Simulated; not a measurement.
**Stack of Hf2NOS MXene under blue phosphorene, shifted by a third of the diagonal in a perpendicular field**

Aim: how the stack of Hf2NOS MXene under blue phosphorene, shifted by a third of the diagonal screens a field along its normal, and what the field does to its bands. A positive field points along +c.

Main program and level: unnamed code; plane-wave DFT, PBE-D3(BJ), built-in PAW.

## Step 1: Set-up

The cell holds 7 atoms: 1 S, 2 Hf, 1 N, 1 O and 2 P. Cell: a = 3.249 Å, b = 3.249 Å, c = 50.827 Å, α = 90.0°, β = 90.0°, γ = 120.0°. Regions: layer 1: Hf2NOS MXene, 5 atoms (1 S, 2 Hf, 1 N and 1 O); layer 2: blue phosphorene, 2 atoms (2 P). Vacuum lies along c.

## Step 2: Relaxing the slab

The starting cell is a guess, so the in-plane lattice and the atoms are relaxed first, with the slab cut off from its images along the normal.

File input.yaml:

```yaml
crystal:
  lattice:
    - [3.24875, 0.0, 0.0]
    - [-1.624375, 2.8135000305, 0.0]
    - [0.0, 0.0, 50.8265260475]
  atoms:
    - { symbol: S, position: [0.3333333333, 0.6666666667, 0.4023489621] }
    - { symbol: Hf, position: [0.6666666667, 0.3333333333, 0.4388394541], spin: 1.0 }
    - { symbol: "N", position: [0.0, 0.0, 0.4638173521] }
    - { symbol: Hf, position: [0.3333333333, 0.6666666667, 0.48879525], spin: 1.0 }
    - { symbol: O, position: [0.6666666667, 0.3333333333, 0.5132462923] }
    - { symbol: P, position: [0.0, 0.0, 0.5732543282] }
    - { symbol: P, position: [0.6666666667, 0.3333333333, 0.5976510379] }
  periodic: [true, true, false]
magnetization:
  spin_polarized: true
kpoints:
  mp_grid: { grid: [12, 12, 1] }
hamiltonian:
  xc: pbe
  dispersion: d3bj
scf:
  occupations: { method: fermi_dirac, width: 0.05 }
  convergence: { dr2_threshold: 1.0e-09 }
relax:
  f_tol: 0.004
  max_steps: 90
  cell: {}
output:
  write_potential: true
  write_density: true
  volumetric_format: npy
```

On the command line:

```console
$ dft run input.yaml --threads 4 --pin off --max-ram 6144MiB --backend cpu --events-out ev --progress --plain --runs-dir out
```

Numbers of over 12 decimals in the logs are rounded to 6 here.

What it wrote:

```text
Warning: relax.cell: scf.convergence.dr2_threshold = 1e-9 eV is looser than the 1.76292914547e-10 eV advised for a relaxation that steers and ends on the stress (1e-10 eV for each atom of the cell: 7, times the square of relax.cell.stress_2d_tol = 0.05 N/m over 19.9 Å (the atoms' height at the walk's start and 5 Å past either face), 2.509e-2 GPa, over a crystal's default 0.05). What an SCF threshold leaves in a stress goes as its square root, and in the free energy as the threshold itself, and one threshold admits the most on a small cell: [figures from the program's tests cut] Set scf.convergence.dr2_threshold to 1.76292914547e-10 eV or tighter. [rest of the remark cut]
Engine: dft, aarch64-unknown-linux-gnu
Pseudopotentials: kind: paw
Pseudopotential: S, paw, valence charge 6, recommended cutoff 420 eV (normal), S.paw
Pseudopotential: Hf, paw, valence charge 26, recommended cutoff 420 eV (normal), Hf.paw
Pseudopotential: N, paw, valence charge 5, recommended cutoff 420 eV (normal), N.paw
Pseudopotential: O, paw, valence charge 6, recommended cutoff 420 eV (normal), O.paw
Pseudopotential: P, paw, valence charge 5, recommended cutoff 420 eV (normal), P.paw
Functional definition: PBE
  parameter kappa = 0.804
  parameter beta = 0.066725
  exchange = pbe_x(kappa = kappa, mu = beta*pi^2/3)
  correlation = pbe_c(beta = beta)
Crystal: 7 atoms, lattice volume = 464.573 Å³
Basis set: ecut = 420 eV, 9229 PW (Γ), exchange–correlation on 48×48×720 points (8 copies of the dense FFT grid, shifted against one another)
Bands: 49, of which v1, the nominal top of the filled ones, is band 40 counted from 1 (39 counted from 0)
Symmetry: 6 space group operations
Space group: P3m1 (ITA 156), of the structure as read, at distance tolerance 7.7e-5 Å
Magnetic group: BNS 156.49 (UNI 1279), of the structure as read, at distance tolerance 7.7e-5 Å
k-points: 19 of 144 (time reversal used)
Non-local potential: S, projectors of the file, l = 0: 2, l = 1: 2, l = 2: 2
Non-local potential: Hf, projectors of the file, l = 0: 3, l = 1: 2, l = 2: 2, l = 3: 3
Non-local potential: N, projectors of the file, l = 0: 2, l = 1: 2, l = 2: 1
Non-local potential: O, projectors of the file, l = 0: 2, l = 1: 2, l = 2: 1
Non-local potential: P, projectors of the file, l = 0: 2, l = 1: 2, l = 2: 2
PAW form: soft (Blöchl's): semilocal exchange-correlation on the pseudo side does not see the compensation charge
PAW one-centre angular grid: S, 110 points (default); XC on 64 Gauss nodes
PAW one-centre angular grid: Hf, 590 points (default); XC on 64 Gauss nodes
PAW one-centre angular grid: N, 110 points (default); XC on 64 Gauss nodes
PAW one-centre angular grid: O, 110 points (default); XC on 64 Gauss nodes
PAW one-centre angular grid: P, 110 points (default); XC on 64 Gauss nodes
Starting moments: Σ|m| = 2 μB on 2 of 7 sites
Initial wavefunctions: pseudopotential atomic-orbital guess
Functional: x = pbe(κ = 0.804, μ = 0.219515), c = pbe(β = 0.066725)
SCF iter   1: F=—  HF=-34819.857760 eV  |F-HF|=—  |Δ(HF+E_count)|=         —  Δρ=2.69e-2 (↑2.69e-2 ↓2.64e-2)  dr2=2.33e1  dr2_m=1.61e-1  M=0.380 μB ∫|m|=0.630 μB  β_m=0.30  ethr=3.10e-3  ⟨swp⟩=14.7  Hψ=12713  notcnv=0  defer=3
Mixer restart at iter 1: flushing history
preconditioner: auto → LDOS  [metal: Δε(μ)=0.074 eV  Ē_g=12.275 eV  σ=0.050 eV  W_gap=0.35  n_scr=32 (ndim 8)  ℏωp=13.7 eV  f_vac=0.731  D(μ)=3.32/eV (n_scr^D=18)]
spin=Collinear: LDOS preconditioning applied to the charge; magnetization (m = ρ↑ − ρ↓) channel mixes plain (no charge-response kernel on spin).
SCF iter   2: F=—  HF=-34816.382988 eV  |F-HF|=—  |Δ(HF+E_count)|=    3.47e0  Δρ=1.14e-2 (↑1.14e-2 ↓1.03e-2)  dr2=3.14e0  dr2_m=8.48e-2  M=0.333 μB ∫|m|=0.552 μB  β_m=0.38  ethr=3.10e-3  ⟨swp⟩=4.1  Hψ=4522  notcnv=0  defer=134
SCF iter   3: F=—  HF=-34815.951254 eV  |F-HF|=—  |Δ(HF+E_count)|=   4.32e-1  Δρ=5.20e-3 (↑5.20e-3 ↓4.59e-3)  dr2=2.22e-1  dr2_m=2.47e-2  M=0.281 μB ∫|m|=0.413 μB  β_m=0.55  ethr=3.10e-3  ⟨swp⟩=3.2  Hψ=3654  notcnv=0  defer=137
SCF iter   4: F=—  HF=-34816.039980 eV  |F-HF|=—  |Δ(HF+E_count)|=         —  Δρ=1.85e-3 (↑1.85e-3 ↓1.59e-3)  dr2=1.87e-2  dr2_m=6.52e-3  M=0.077 μB ∫|m|=0.151 μB  β_m=0.55  ethr=2.81e-4  ⟨swp⟩=3.5  Hψ=4382  notcnv=0  defer=141
SCF iter   5: F=—  HF=-34816.044631 eV  |F-HF|=—  |Δ(HF+E_count)|=   4.65e-3  Δρ=7.87e-4 (↑7.87e-4 ↓6.67e-4)  dr2=2.26e-3  dr2_m=1.71e-3  M=0.044 μB ∫|m|=0.092 μB  β_m=0.77  ethr=2.37e-5  ⟨swp⟩=3.5  Hψ=4587  notcnv=0  defer=141
SCF iter   6: F=—  HF=-34816.048408 eV  |F-HF|=—  |Δ(HF+E_count)|=   3.78e-3  Δρ=2.53e-4 (↑2.50e-4 ↓2.53e-4)  dr2=1.47e-3  dr2_m=1.43e-4  M=0.012 μB ∫|m|=0.030 μB  β_m=0.62  ethr=2.86e-6  ⟨swp⟩=3.4  Hψ=4544  notcnv=0  defer=144
SCF iter   7: F=—  HF=-34816.047835 eV  |F-HF|=—  |Δ(HF+E_count)|=   5.73e-4  Δρ=1.58e-4 (↑1.42e-4 ↓1.58e-4)  dr2=2.67e-4  dr2_m=8.25e-5  M=0.009 μB ∫|m|=0.023 μB  β_m=0.81  ethr=1.86e-6  ⟨swp⟩=2.7  Hψ=3877  notcnv=0  defer=144
SCF iter   8: F=—  HF=-34816.048016 eV  |F-HF|=—  |Δ(HF+E_count)|=   1.80e-4  Δρ=6.24e-5 (↑6.24e-5 ↓3.88e-5)  dr2=1.04e-4  dr2_m=4.48e-6  M=0.002 μB ∫|m|=0.005 μB  β_m=0.71  ethr=3.37e-7  ⟨swp⟩=3.9  Hψ=4577  notcnv=0  defer=144
SCF iter   9: F=—  HF=-34816.048009 eV  |F-HF|=—  |Δ(HF+E_count)|=   6.47e-6  Δρ=1.90e-5 (↑1.56e-5 ↓1.90e-5)  dr2=7.72e-6  dr2_m=5.40e-7  M=0.000 μB ∫|m|=0.001 μB  β_m=0.66  ethr=1.32e-7  ⟨swp⟩=3.0  Hψ=3493  notcnv=0  defer=144
SCF iter  10: F=—  HF=-34816.048015 eV  |F-HF|=—  |Δ(HF+E_count)|=   6.23e-6  Δρ=8.68e-6 (↑6.72e-6 ↓8.68e-6)  dr2=4.36e-7  dr2_m=1.86e-7  M=0.000 μB ∫|m|=0.001 μB  β_m=0.71  ethr=9.77e-9  ⟨swp⟩=3.7  Hψ=4335  notcnv=0  defer=144
SCF iter  11: F=—  HF=-34816.048016 eV  |F-HF|=—  |Δ(HF+E_count)|=   3.05e-7  Δρ=3.45e-6 (↑3.45e-6 ↓2.97e-6)  dr2=1.13e-7  dr2_m=3.01e-8  M=0.000 μB ∫|m|=0.000 μB  β_m=0.70  ethr=5.52e-10  ⟨swp⟩=3.6  Hψ=4669  notcnv=0  defer=144
SCF iter  12: F=—  HF=-34816.048016 eV  |F-HF|=—  |Δ(HF+E_count)|=   8.65e-8  Δρ=1.39e-6 (↑1.39e-6 ↓9.51e-7)  dr2=1.55e-8  dr2_m=4.07e-9  M=0.000 μB ∫|m|=0.000 μB  β_m=0.66  ethr=1.43e-10  ⟨swp⟩=3.0  Hψ=4124  notcnv=0  defer=144
SCF iter  13: F=—  HF=-34816.048016 eV  |F-HF|=—  |Δ(HF+E_count)|=   2.45e-8  Δρ=4.43e-7 (↑3.65e-7 ↓4.43e-7)  dr2=1.25e-9  dr2_m=5.52e-10  M=0.000 μB ∫|m|=0.000 μB  β_m=0.67  ethr=1.96e-11  ⟨swp⟩=3.5  Hψ=4562  notcnv=0  defer=144
SCF iter  14: F=—  HF=-34816.048016 eV  |F-HF|=—  |Δ(HF+E_count)|=   7.92e-9  Δρ=2.04e-7 (↑2.04e-7 ↓1.40e-7)  dr2=2.50e-10  dr2_m=9.84e-11  M=0.000 μB ∫|m|=0.000 μB  β_m=0.69  ethr=1.27e-12  ⟨swp⟩=9.7  Hψ=17749  notcnv=0
[...]
relax step   9: F+E_penalty+E_count = -34816.95344895 eV  Δ(F+E_penalty+E_count) = -3.732e-3 eV  max|allowed force component| = 2.898e-3 eV/Å  Δτ_max = 0.0000 Å  P = +0.077 N/m  Ω = 473.921 Å³  fix = [c, alpha, beta]  reactions: c +0.000 N/m  stress off target by 7.68e-2 N/m on what of the cell is left free  SCF on the basis re-selected at this cell (its energy is not comparable with the rows above)  (8 SCF iters)
relax step  10: F+E_penalty+E_count = -34816.95336623 eV  Δ(F+E_penalty+E_count) = +8.272e-5 eV  max|allowed force component| = 3.259e-3 eV/Å  Δτ_max = 0.0009 Å  P = -0.032 N/m  Ω = 474.187 Å³  energy of the carried Pulay correction = -9.138e-5 eV  fix = [c, alpha, beta]  reactions: c -0.000 N/m  (7 SCF iters, accepted)
iter 1 solved again at ethr=3.45e-7 eV; its pass at ethr=3.10e-3 eV (dr2=2.73e-4 eV) is discarded
SCF iter   1: F=—  HF=-34816.953584 eV  |F-HF|=—  |Δ(HF+E_count)|=         —  Δρ=2.18e-6 (↑2.17e-6 ↓2.18e-6)  dr2=2.19e-8  dr2_m=7.39e-11  M=-0.000 μB ∫|m|=0.000 μB  β_m=0.65  ethr=3.45e-7  ⟨swp⟩=6.7  Hψ=22840  notcnv=0
eigensolver tolerance schedule: the retry pair's looser diagonalisation over-reported the residual by 12440.40 of it (diagonalisation noise at an unbounded share of the residual, at the tolerance the schedule requests for it); recorded, not acted on — ethr = c·dr2/N_el stays at c = 1.0e-1
spin=Collinear: LDOS preconditioning applied to the charge; magnetization (m = ρ↑ − ρ↓) channel mixes plain (no charge-response kernel on spin).
SCF iter   2: F=—  HF=-34816.953478 eV  |F-HF|=—  |Δ(HF+E_count)|=   1.06e-4  Δρ=1.06e-6 (↑1.06e-6 ↓1.04e-6)  dr2=2.50e-8  dr2_m=2.02e-11  M=-0.000 μB ∫|m|=0.000 μB  β_m=0.30  ethr=2.78e-11  ⟨swp⟩=7.2  Hψ=9675  notcnv=0
SCF iter   3: F=—  HF=-34816.953473 eV  |F-HF|=—  |Δ(HF+E_count)|=   4.98e-6  Δρ=9.95e-7 (↑9.95e-7 ↓9.89e-7)  dr2=5.31e-9  dr2_m=2.51e-11  M=-0.000 μB ∫|m|=0.000 μB  β_m=0.49  ethr=2.78e-11  ⟨swp⟩=3.8  Hψ=3763  notcnv=0
SCF iter   4: F=—  HF=-34816.953480 eV  |F-HF|=—  |Δ(HF+E_count)|=   7.58e-6  Δρ=6.21e-7 (↑6.21e-7 ↓6.15e-7)  dr2=3.16e-9  dr2_m=1.19e-11  M=-0.000 μB ∫|m|=0.000 μB  β_m=0.53  ethr=6.72e-12  ⟨swp⟩=3.6  Hψ=3681  notcnv=0
SCF iter   5: F=—  HF=-34816.953487 eV  |F-HF|=—  |Δ(HF+E_count)|=   6.82e-6  Δρ=2.06e-7 (↑2.06e-7 ↓2.06e-7)  dr2=1.01e-9  dr2_m=2.86e-12  M=-0.000 μB ∫|m|=0.000 μB  β_m=0.53  ethr=4.01e-12  ⟨swp⟩=4.0  Hψ=3982  notcnv=0
SCF iter   6: F=-34816.953489 eV  HF=-34816.953488 eV  |F-HF|=5.21e-7  |Δ(HF+E_count)|=   8.30e-7  Δρ=1.01e-7 (↑9.96e-8 ↓1.01e-7)  dr2=1.18e-10  dr2_m=1.56e-12  M=-0.000 μB ∫|m|=0.000 μB  ethr=1.27e-12  ⟨swp⟩=18.1  Hψ=17720  notcnv=0
the starting moments were not kept: the SCF closed with an absolute magnetisation of 4.4e-6 μB, where they sum to 2 μB in size (2 sites). That is at most 0.1 of that sum. Measured as dr2_m measures the in/out step, that magnetisation stands 1.3e-12 eV from none, at or under the dr2_threshold of 1.0e-9 eV: it is no larger than a step whose dr2_m would equal this threshold.
SCF 11 converged in 6 iterations: F = -34816.953489 eV  dr2 = 1.18e-10
relax step  11: F+E_penalty+E_count = -34816.95348861 eV  Δ(F+E_penalty+E_count) = -1.224e-4 eV  max|allowed force component| = 3.252e-3 eV/Å  Δτ_max = 0.0000 Å  P = -0.031 N/m  Ω = 474.187 Å³  fix = [c, alpha, beta]  reactions: c -0.000 N/m  stress off target by 3.06e-2 N/m on what of the cell is left free  SCF on the basis re-selected at this cell (its energy is not comparable with the rows above)  (6 SCF iters)
basis re-selected at this cell: Δ(F+E_penalty+E_count) = -1.224e-4 eV, ΔP = +0.001 N/m vs the last step (what re-selecting the basis moved, of the pressure what is left beyond the Pulay correction that the steps carried, after the strain that the cell walked since its last selection, with what the two solves' SCF thresholds leave and, on support functions, any second-order correction that the steps lacked; it is no m [...]
WARN: The output density's exchange-correlation potential varies sharply where the density is thin. Do not read a vacuum level from v_tot or v_xc, or from such a field of the output density. On a cell that repeats whose density bears no net charge and no dipole along the vacuum's axis use v_es (v_loc + v_h of the components); under efield.dipole_correction with no amplitude use v_es + v_field, which holds any externa [...]
SCF converged after 6 iterations
Magnetization: -0.0000 μB (39.5000 up, 39.5000 down)
Absolute magnetization: 0.0000 μB (∫|ρ↑−ρ↓|, with the PAW one-centre terms)
Spin contamination: 0.0000 ħ² per cell (⟨S²⟩ above its minimum at these occupations)
Per-site moments (μB) at R_I (Å): [(-6.645388349108411e-9, 1.021065), (-6.645123392300944e-7, 0.959594), (4.50881354515119e-7, 0.943295), (-4.3472140624283787e-7, 0.874277), (-5.0998943518110483e-8, 0.874277), (-1.0044836888469135e-9, 0.933386), (-8.312892270646612e-10, 0.933386)]
Free energy (F): -34816.953489 eV
Harris-Foulkes:  -34816.953488 eV  (|F-HF|=5.21e-7)
Internal energy: -34816.937278 eV  (E = F + TS)
E sigma→0 (E₀):  -34816.945383 eV
Entropy (-TS):   -0.016210 eV (-2.316 meV/atom)
Fermi energy:    -4.991565 eV
--- Per-component energies (eV) ---
  E_band       = -1626.404818
  E_kinetic    = 1398.929217
  E_local      = -614036.777093  (includes V_loc(G=0)·N_el)
  E_nonlocal   = -2297.254053
  E_hartree    = 305724.267136
  E_xc         = -954.750933
  E_vxc        = -912.981170  (∫ρ·V_xc dr)
  E_paw        = -15878.843470  (= ΣΔE_a)
  E_vpaw       = 2773.138709  (= ΣTr[D̂ρ^β])
  E_aug_tail   = 0.002549  (compensation charges beyond the density's cutoff)
  E_ewald      = 291229.376590
  E_disp       = -1.887221  (pairwise vdW)
  E_smearing   = -0.016210  (= −TS)
  E_closure    = -0.000000  (closes the sum)
  Σ components = -34816.953489   (vs F -34816.953489, Δ=0.00e0)
--- Forces (eV/Å), atoms counted from 1 ---
  atom   1  S      0.00000000     0.00000000    -0.00057518
  atom   2  Hf    -0.00000000     0.00000000     0.00089187
  atom   3  N      0.00000000    -0.00000000    -0.00003587
  atom   4  Hf     0.00000000    -0.00000000     0.00317764
  atom   5  O      0.00000000    -0.00000000    -0.00325228
  atom   6  P      0.00000000     0.00000000     0.00040622
  atom   7  P      0.00000000    -0.00000000    -0.00061639
  max |Σ_I F_I| component: 3.98e-6 eV/Å
--- 2D stress c σ (N/m, compression-positive) ---
       -0.030570      -0.000000       0.000000
        0.000000      -0.030570       0.000000
        0.000000       0.000000      -0.000000
  P = ½ c Tr σ = -0.0306 N/m
--- Band table (eV; the first three rows and the last of 38) ---
  k-point 0 ↑: bands = [... 36 lower, -6.7539, -6.0817, -6.0817, -4.3360, -4.2873, -4.2873, -3.1227, -2.8395, ... 5 higher]
  k-point 1 ↑: bands = [... 36 lower, -6.7930, -6.4431, -6.2433, -4.5581, -4.0178, -3.9930, -3.0613, -2.9497, ... 5 higher]
  k-point 2 ↑: bands = [... 36 lower, -7.0736, -6.6156, -6.4992, -5.0101, -3.7065, -3.5640, -3.4972, -2.7966, ... 5 higher]
  k-point 18 ↓: bands = [... 36 lower, -8.3160, -8.2565, -8.0373, -4.5161, -3.6889, -3.4813, -2.8135, -1.8434, ... 5 higher]
  the weakly bound empty levels are not read free of the cell's end (no_gap_told)
--- Relaxed structure (9 steps of the walk, 9 accepted, 2 SCFs on fresh bases) ---
  F+E_penalty+E_count = -34816.95348861 eV   max|allowed force component| = 3.252e-3 eV/Å   (the final SCF, on the basis selected at the relaxed cell)
  cell:  # Å, volume = 474.1866 Å³
    - [3.282193, 0.0, 0]
    - [-1.641097, 2.842463, 0]
    - [0, 0, 50.8265260475]
  atoms:
    - { symbol: S, position: [0.333333, 0.666667, 0.408769] }
    - { symbol: Hf, position: [0.666667, 0.333333, 0.440102] }
    - { symbol: N, position: [1.8006728448945157e-17, 7.401486830888381e-17, 0.466649] }
    - { symbol: Hf, position: [0.333333, 0.666667, 0.491833] }
    - { symbol: O, position: [0.666667, 0.333333, 0.510510] }
    - { symbol: P, position: [8.504349216948275e-18, 7.401486830888229e-17, 0.567880] }
    - { symbol: P, position: [0.666667, 0.333333, 0.592210] }
```

Elapsed: 6.8 min, on 4 threads of Arm Neoverse V1, shared host; peak memory 1.3 GiB; 26 min of CPU time.

Step by step:

```csv
step,energy less that of the first step (eV),largest force component (eV/Å),volume (Å³)
1,0.0000,3.6318,464.57
2,-0.7867,1.4521,465.16
3,-0.7935,1.0527,484.61
4,-0.8973,0.2170,473.64
5,-0.8987,0.1431,473.76
6,-0.9001,0.0644,473.65
7,-0.9017,0.0223,473.88
8,-0.9017,0.0030,473.92
9*,-0.9054,0.0029,473.92
10,-0.9054,0.0033,474.19
11*,-0.9055,0.0033,474.19
```

Relaxation steps marked * repeat the geometry before them on a plane-wave basis chosen anew for their cell, so energy and pressure can jump there.

The run keeps the 6 symmetry operations that it works with, so distortions that break them were not tested.

```csv
cell as run,before,after,change
a (Å),3.249,3.282,+1.0 %
b (Å),3.249,3.282,+1.0 %
```

The atoms that moved most (Å, along periodic axes as changes of fractional coordinates times the final cell, across vacuum about the mean position):

```csv
atom,dx,dy,dz,length
S1,0.000,0.000,0.326,0.326
P7,0.000,0.000,-0.277,0.277
P6,0.000,0.000,-0.273,0.273
Hf4,0.000,0.000,0.154,0.154
N3,0.000,0.000,0.144,0.144
O5,0.000,0.000,-0.139,0.139
Hf2,0.000,0.000,0.064,0.064
```

Final coordinates:

```cif
data_structure
_symmetry_space_group_name_H-M 'P 1'
_symmetry_Int_Tables_number 1
_cell_length_a 3.2822
_cell_length_b 3.2822
_cell_length_c 50.8265
_cell_angle_alpha 90.000
_cell_angle_beta 90.000
_cell_angle_gamma 120.000
_cell_volume 474.19
loop_
_atom_site_label
_atom_site_type_symbol
_atom_site_fract_x
_atom_site_fract_y
_atom_site_fract_z
_atom_site_occupancy
S1 S 0.33333 0.66667 0.40877 1
Hf2 Hf 0.66667 0.33333 0.44010 1
N3 N 0.00000 0.00000 0.46665 1
Hf4 Hf 0.33333 0.66667 0.49183 1
O5 O 0.66667 0.33333 0.51051 1
P6 P 0.00000 0.00000 0.56788 1
P7 P 0.66667 0.33333 0.59221 1
```

This step gave:

```yaml
energy_at_zero_smearing: -34816.9454 eV
```

The lattice constant a goes from 3.249 to 3.282 Å.

[end of part 1 of 3]

[Logs are printed without paths, hosts, clocks, repeated set-up lines and the standing remarks that a program may print on its own settings, such as how far it seeks lower states.]

[Hosts, paths, dates, database ids (printed as entryN), source tags and the programs' standing remarks are cut or masked in the printed files.]

[Maps of the electrostatic potential energy from the program leave out the sawtooth potential of an applied field or a dipole correction, so their vacuum need not be flat; planar profiles and work functions include it.]
